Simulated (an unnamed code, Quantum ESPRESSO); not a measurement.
# BeC2 (I4/mmm): zone-centre phonons

Aim: the zone-centre modes of BeC2 (I4/mmm).

Program: Quantum ESPRESSO 7.5. Level of theory: DFT LDA, scalar-relativistic, plane waves, JTH PAW pseudopotentials. Results are calculated unless marked as measured.

This is a report of a sequence of runs, with most program output left out.

The structure was built from a prototype and need not be the compound's stable phase.

### 1. The starting structure

The structure is tetragonal, space group I4/mmm (No. 139). The conventional cell has a = 2.717 Å, b = 2.717 Å, c = 4.481 Å, α = 90.00°, β = 90.00°, γ = 90.00°. Be has 10 C at 1.85 to 1.96 Å nearest. Nearest to C lie 1 C at 0.78 Å and 5 Be at 1.85 to 1.96 Å. Farther neighbours are not listed.

### 2. A probe with smearing

A cheap run with smearing and empty bands tells whether the crystal has a gap, which decides between fixed occupations and smearing later on.

probe.in

```
&control
   calculation = 'scf'
   prefix = 'x'
   outdir = './tmp'
   pseudo_dir = './pseudo'
   tprnfor = .true.
   tstress = .true.
   verbosity = 'high'
/
&system
   ibrav = 0
   nat = 3
   ntyp = 2
   ecutwfc = 50.0
   ecutrho = 250.0
   occupations = 'smearing'
   smearing = 'gaussian'
   degauss = 0.01
/
&electrons
   conv_thr = 1.0d-07
   mixing_beta = 0.7
   electron_maxstep = 100
/
ATOMIC_SPECIES
 Be      9.0122  Be.upf
 C      12.0110  C.upf
CELL_PARAMETERS angstrom
    -1.358340000    1.358340000    2.240450000
     1.358340000   -1.358340000    2.240450000
     1.358340000    1.358340000   -2.240450000
ATOMIC_POSITIONS crystal
 Be     0.000000000   0.000000000   0.000000000
 C      0.587008000   0.587008000   0.000000000
 C      0.412992000   0.412992000   0.000000000
K_POINTS automatic
 10 10 10 0 0 0
```

Command:

```console
$ OMP_NUM_THREADS=1 mpirun -n 4 pw.x -nk 4 -in probe.in > probe.out
```

Hardware: 4 MPI ranks of Arm Neoverse V1, shared host.

Numbers from this step:

| Item | Value |
| --- | --- |
| volume per atom | 5.512 Å³ |
| pressure | 494.0 GPa |
| gap on the k-mesh | 0 eV |

No gap opens on this mesh, so smearing is kept; the start stands at 494 GPa.

### 3. Relaxing the cell and atoms

The relaxation runs at a cutoff a fifth above that of the response, since stress converges more slowly with the basis than frequencies do. Forces and stress are brought to rest with tight thresholds.

relax.in

```
&control
   calculation = 'vc-relax'
   prefix = 'x'
   outdir = './tmp'
   pseudo_dir = './pseudo'
   tprnfor = .true.
   tstress = .true.
   forc_conv_thr = 2.0d-05
   etot_conv_thr = 1.0d-07
   nstep = 40
/
&system
   ibrav = 0
   nat = 3
   ntyp = 2
   ecutwfc = 60
   ecutrho = 300.0
   occupations = 'smearing'
   smearing = 'mv'
   degauss = 0.02
/
&electrons
   conv_thr = 1.0d-11
   mixing_beta = 0.7
   electron_maxstep = 100
/
&ions
/
&cell
   press_conv_thr = 0.2
/
ATOMIC_SPECIES
 Be      9.0122  Be.upf
 C      12.0110  C.upf
CELL_PARAMETERS angstrom
    -1.358340000    1.358340000    2.240450000
     1.358340000   -1.358340000    2.240450000
     1.358340000    1.358340000   -2.240450000
ATOMIC_POSITIONS crystal
 Be     0.000000000   0.000000000   0.000000000
 C      0.587008000   0.587008000   0.000000000
 C      0.412992000   0.412992000   0.000000000
K_POINTS automatic
 16 16 16 0 0 0
```

Command:

```console
$ OMP_NUM_THREADS=1 mpirun -n 4 pw.x -nk 4 -in relax.in > relax.out
```

Step by step:

```
step  energy less that of the first step (eV)  largest force (eV/Å)  pressure (GPa)  volume (Å³)
   1                                   0.0000              179.1946          494.39        16.54
   2                                 -25.6572                6.5601           -8.34        19.57
   3                                 -26.3249                6.7307          -12.12        21.13
   4                                 -27.1985                6.5388            2.99        22.85
   5                                 -27.7216                0.2222           18.58        28.31
   6                                 -27.9329                0.0821           -4.62        30.37
   7                                 -27.9490                0.3209           -1.74        29.62
   8                                 -27.9502                0.1236           -0.33        29.50
   9                                 -27.9504                0.1216           -0.29        29.43
  10                                 -27.9507                0.0900           -0.21        29.36
  11                                 -27.9509                0.0377           -0.09        29.25
  12                                 -27.9509                0.0000            0.00        29.17
  13                                 -27.9509                0.0001            0.00        29.17
  14                                 -27.9745                0.0077           -0.11        29.17
```

```
     cell as run  before   after   change
           a (Å)   2.951   3.417  +15.8 %
           b (Å)   2.951   3.417  +15.8 %
           c (Å)   2.951   3.417  +15.8 %
           α (°)  125.19  117.54   -6.1 %
           β (°)  125.19  117.54   -6.1 %
           γ (°)   81.22   94.31  +16.1 %
volume (Å³/atom)    5.51    9.72  +76.4 %
```

The atoms that moved most (Å, as changes of fractional coordinates times the final cell):

```
atom     dx     dy      dz  length
  C2  0.000  0.000   0.218   0.218
  C3  0.000  0.000  -0.218   0.218
```

The relaxed structure:

```xyz
3
Lattice="-1.7715 1.7715 2.3237 1.7715 -1.7715 2.3237 1.7715 1.7715 -2.3237" Properties=species:S:1:pos:R:3 pbc="T T T"
Be    0.0000    0.0000    0.0000
C     0.0000    0.0000    2.9462
C     0.0000    0.0000    1.7011
```

The last row of the table of steps is pw.x's closing run on a basis chosen anew for the final cell, so its energy can jump.

Numbers from this step:

```
volume per atom : 9.723 Å³
pressure        : -0.1057 GPa
```

The volume changes by +76.4 % from the cell with which this run began.

### 4. Relaxing the cell and atoms

A variable-cell run keeps the plane waves of its start, so its end shows a stress on a fresh basis; a second run from that cell removes it.

relax.in, as its differences from that of step 3:

```diff
@@ -35,9 +35,9 @@
 CELL_PARAMETERS angstrom
-    -1.358340000    1.358340000    2.240450000
-     1.358340000   -1.358340000    2.240450000
-     1.358340000    1.358340000   -2.240450000
+    -1.771538700    1.771538700    2.323666544
+     1.771538700   -1.771538700    2.323666544
+     1.771538700    1.771538700   -2.323666544
 ATOMIC_POSITIONS crystal
  Be     0.000000000   0.000000000   0.000000000
- C      0.587008000   0.587008000   0.000000000
- C      0.412992000   0.412992000   0.000000000
+ C      0.633964333   0.633964333   0.000000000
+ C      0.366035667   0.366035667   0.000000000
 K_POINTS automatic
```

The run stopped without converging: the BFGS search stopped short of its thresholds.

### 5. Ground state

Perturbation theory inherits every error of the wavefunctions, so the threshold is set near the limit of the arithmetic. Smearing stays on, as the first look found no gap above 0.3 eV.

scf.in

```
&control
   calculation = 'scf'
   prefix = 'x'
   outdir = './tmp'
   pseudo_dir = './pseudo'
   tprnfor = .true.
   tstress = .true.
/
&system
   ibrav = 0
   nat = 3
   ntyp = 2
   ecutwfc = 50.0
   ecutrho = 250.0
   occupations = 'smearing'
   smearing = 'mv'
   degauss = 0.02
/
&electrons
   conv_thr = 1.0d-12
   mixing_beta = 0.7
   electron_maxstep = 100
/
ATOMIC_SPECIES
 Be      9.0122  Be.upf
 C      12.0110  C.upf
CELL_PARAMETERS angstrom
    -1.771538700    1.771538700    2.323666544
     1.771538700   -1.771538700    2.323666544
     1.771538700    1.771538700   -2.323666544
ATOMIC_POSITIONS crystal
 Be     0.000000000   0.000000000   0.000000000
 C      0.633964333   0.633964333   0.000000000
 C      0.366035667   0.366035667   0.000000000
K_POINTS automatic
 16 16 16 0 0 0
```

Command:

```console
$ OMP_NUM_THREADS=1 mpirun -n 4 pw.x -nk 4 -in scf.in > scf.out
```

Numbers from this step:

- pressure: -0.2393 GPa

The cell stands at -0.24 GPa, close enough for stiff modes, while soft ones can move.

### 6. Linear response at Γ

At q = 0 one unit cell holds all displacements; symmetry groups them into irreducible representations that are solved one by one. With smeared occupations no response to a homogeneous field can be asked.

ph.in

```
phonons
&inputph
   prefix = 'x'
   outdir = './tmp'
   fildyn = 'g.dyn'
   tr2_ph = 1.0d-18
   alpha_mix(1) = 0.4
   nmix_ph = 8
/
0.000000000000 0.000000000000 0.000000000000
```

Command:

```console
$ OMP_NUM_THREADS=1 mpirun -n 4 ph.x -nk 4 -in ph.in > ph.out
```

Numbers from this step:

```yaml
largest_acoustic_frequency_at_the_zone_centre_before_the_sum_rule: 3.71 cm⁻¹
highest_optical_zone_centre_mode_no_lo_to_term: 1982 cm⁻¹
lowest_optical_zone_centre_mode: -427.6 cm⁻¹
```

The acoustic modes at Γ come out as far as 3.7 cm⁻¹ from zero, where they should vanish, a small numerical error. The lowest optical mode is imaginary, 428i cm⁻¹, an instability at this level and on this k mesh.

### 7. Zone-centre analysis

A rigid shift of the crystal must cost nothing, but grids and finite bases break this; the acoustic sum rule is imposed before the matrix is diagonalised again.

dynmat.in

```
&input
   fildyn = 'g.dyn'
   asr = 'crystal'
   fileig = 'dynmat.eig'
/
```

Command:

```console
$ dynmat.x -in dynmat.in > dynmat.out
```

Unit eigenvectors of the mass-weighted matrix after the sum rule; no LO-TO term. Modes at Γ, with each element's share of the kinetic energy (negative means imaginary):

```
mode  frequency (cm⁻¹)  Be %  C %
   1            -427.6    73   27
   2            -427.6    73   27
   3               0.0    27   73
   4               0.0    27   73
   5               0.0    27   73
   6             433.2     0  100
   7             433.2     0  100
   8            1085.7    73   27
   9            1982.1     0  100
```

Displacements in mode 1 (-427.6 cm⁻¹), the largest set to 1:
```
Be1  1.00  0.00  0.00
C2  -0.38  0.00  0.00
C3  -0.38  0.00  0.00
```

Displacements in mode 9 (1982.1 cm⁻¹), the largest set to 1:
```
Be1  0.00  0.00  0.00
C2   0.00  0.00  1.00
C3   0.00  0.00 -1.00
```

The rule moves no optical mode by more than 0.1 cm⁻¹.

### 8. Sum rules set otherwise: a sum rule for molecules or wires on a crystal

This rule also removes rotations, which suits molecules and not a crystal; it is tried to see the harm.

dynmat.in

```
&input
   fildyn = 'g.dyn'
   asr = 'zero-dim'
   fileig = 'dynmat.eig'
/
```

Command:

```console
$ dynmat.x -in dynmat.in > dynmat.out
```

The program raised no error, yet the settings are not those of a careful run.

The fault: a sum rule for molecules or wires on a crystal; 2 optical modes are projected out to zero frequency, as if they were rotations.

For a crystal the rule has to be 'simple' or 'crystal'.

Zone-centre frequencies as printed; negative means imaginary. Modes:

```
mode  frequency (cm⁻¹)
   1                 0
   2                 0
   3                 0
   4                 0
   5                 0
   6             364.6
   7             364.6
   8              1086
   9              1982
```

### 9. Sum rules set otherwise (asr no)

Without the rule the raw error of the acoustic modes shows.

dynmat.in

```
&input
   fildyn = 'g.dyn'
   asr = 'no'
   fileig = 'dynmat.eig'
/
```

Command:

```console
$ dynmat.x -in dynmat.in > dynmat.out
```

Zone-centre frequencies as printed; negative means imaginary. Modes:

```
mode  frequency (cm⁻¹)
   1            -427.6
   2            -427.6
   3              3.31
   4              3.71
   5              3.71
   6             433.2
   7             433.2
   8              1086
   9              1982
```

Against the first rule no mode moves by more than 3.8 cm⁻¹.

### 10. The same in the unnamed code

The same cell goes through another code, with its own cutoff. The potentials differ. Its k mesh is centred on Γ.

This step: DFT LDA, scalar-relativistic, plane waves, PseudoDojo norm-conserving pseudopotentials (unnamed code).

input.yaml

```yaml
crystal:
  lattice:
    - [-1.7715387, 1.7715387, 2.323666544]
    - [1.7715387, -1.7715387, 2.323666544]
    - [1.7715387, 1.7715387, -2.323666544]
  atoms:
    - { symbol: Be, position: [0.0, 0.0, 0.0] }
    - { symbol: C, position: [0.6339643329, 0.6339643329, 0.0] }
    - { symbol: C, position: [0.3660356671, 0.3660356671, 0.0] }
kpoints:
  mp_grid: { grid: [16, 16, 16] }
hamiltonian:
  xc: lda
  pseudopotentials: { kind: nc, accuracy: standard }
scf:
  occupations: { method: cold, width: 0.27211 }
output:
  eigenvalues: true
phonons:
  method: dfpt
```

Command:

```console
$ dft run input.yaml --threads 4 --pin off --max-ram 8192MiB --backend cpu --events-out ev --progress --plain --runs-dir out
```

Elapsed: 61 s, on 4 threads; peak memory 2 GiB; 4 min of CPU time.

Numbers from this step:

```yaml
gap_on_the_k_mesh: 1.934 eV
sum_rule_residual_before_enforcement: 6.64e-5 eV/Å²
highest_optical_zone_centre_mode_no_lo_to_term: 1977 cm⁻¹
lowest_optical_zone_centre_mode: -423.3 cm⁻¹
```

### 11. The two compared: QE JTH and the unnamed code, PseudoDojo

Numbers from this step:

```
root-mean-square difference : 4.75 cm⁻¹
largest difference          : 6.37 cm⁻¹
```

Frequencies side by side, by row:

```
q (reciprocal lattice)  mode  QE JTH (cm⁻¹)  unnamed, PseudoDojo (cm⁻¹)
                 0 0 0     1         -427.6                     -423.3
                 0 0 0     2         -427.6                     -423.3
                 0 0 0     3              0                          0
                 0 0 0     4              0                          0
                 0 0 0     5              0                          0
                 0 0 0     6          433.2                      429.1
                 0 0 0     7          433.2                      429.1
                 0 0 0     8           1086                       1079
                 0 0 0     9           1982                       1977
```

At the zone centre the largest difference (acoustic modes at Γ apart) is 0.3 % of the highest mode.

### 12. Outcome

| Property | Result |
| --- | --- |
| space group after relaxation | I4/mmm |
| volume per atom | 9.72 Å³ |
| highest optical zone-centre mode (no LO-TO term) | 1982 cm⁻¹ |
| lowest optical zone-centre mode | -427.6 cm⁻¹ |
| imaginary optical modes at the zone centre (no q mesh in this session) | yes |
| largest difference from the unnamed code, PseudoDojo | 6.37 cm⁻¹ |

What this shows: At the LDA level the optical modes of BeC2 (I4/mmm) at the zone centre run from 428i to 1982 cm⁻¹, so the structure is a saddle point, with 2 modes beyond 10i cm⁻¹ there. The relaxation gained more than 0.3 eV an atom, so the start was far from this structure and its bonding may have changed. Of the 6 optical modes, 3 are infrared active alone and 3 are Raman active alone; inversion symmetry keeps the two sets apart. QE JTH and the unnamed code, PseudoDojo differ by 4.8 cm⁻¹ in the root mean square and by 6.4 cm⁻¹ at most, 0.3 % of the highest mode compared (acoustic modes at Γ left out); the two use different potentials, and the cell was not relaxed for the second set. These are harmonic frequencies at zero temperature: anharmonic shifts and linewidths and thermal expansion are left out. In a metal the frequencies hang on the k mesh and the smearing, most of all near Kohn anomalies. The structure is a hypothetical one, built on a prototype.

[Host names and launcher messages were left out of these logs when they were recorded.]

[Logs are printed without paths, hosts, clocks, repeated set-up lines and the standing remarks that a program may print on its own settings, such as how far it seeks lower states.]

[Hosts, paths, dates, database ids (printed as entryN), source tags and the programs' standing remarks are cut or masked in the printed files.]
